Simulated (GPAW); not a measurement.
# Calculated records

```
A Ru chain with one Au atom in line: converging a transmission
1.0
     9.00000    0.00000    0.00000
     0.00000    9.00000    0.00000
     0.00000    0.00000   34.03880
Ru Au
14 1
Direct
  0.50000 0.50000 0.03305
  0.50000 0.50000 0.09915
  0.50000 0.50000 0.16525
  0.50000 0.50000 0.23135
  0.50000 0.50000 0.29745
  0.50000 0.50000 0.36356
  0.50000 0.50000 0.42966
  0.50000 0.50000 0.57034
  0.50000 0.50000 0.63644
  0.50000 0.50000 0.70255
  0.50000 0.50000 0.76865
  0.50000 0.50000 0.83475
  0.50000 0.50000 0.90085
  0.50000 0.50000 0.96695
  0.50000 0.50000 0.50000
# method: GPAW LCAO, PAW setups; Landauer transmission from Green's functions with principal layers (ASE), zero bias (and 1 further level or step)
# program: GPAW 26.7.0
# settings of one run: DZP basis, PBE, grid spacing 0.2 Å, smearing width 0.1 eV, energies (-2, 2, 0.05) eV, broadening 0.0001 eV, 1×1×3 SCF mesh, 10 k-points along the leads, period 11.25 Å, temperature 77 K, bias (0.1, 0.2, 0.5, 1, 1.5, 2) V
# cost: 17 runs, 55 min in all on 2 threads of Intel Xeon 6975P-C (Granite Rapids), shared host (the runs of this entry)
# notes: The geometry was built from estimated bond lengths and not relaxed, so the numbers describe this model structure. The run had no spin polarisation, so a magnetic state, which chains and small molecules with open shells often have, wasn’t tested. Spin-orbit coupling is left out, which matters for the heavy atoms here. The currents use the zero-bias T(E) throughout, which holds only while the bias is small against the distance to the nearest feature.
# conductance at the base settings: 2.09 G₀
# range over the broadening (1.0e-6 to 0.05 eV): 2.08 to 95.1 G₀
# range over the periods in a principal layer (3 to 6): 2.09 to 2.11 G₀
# range over the width of the vacuum box (5 to 13 Å): 2.09 to 2.14 G₀
# range over the density threshold (1.0e-6 to 0.1): 1.80 to 2.15 G₀
```

[Logs are printed without paths, hosts, clocks, repeated set-up lines and the standing remarks that a program may print on its own settings, such as how far it seeks lower states.]

[Hosts, paths, dates, database ids (printed as entryN), source tags and the programs' standing remarks are cut or masked in the printed files.]
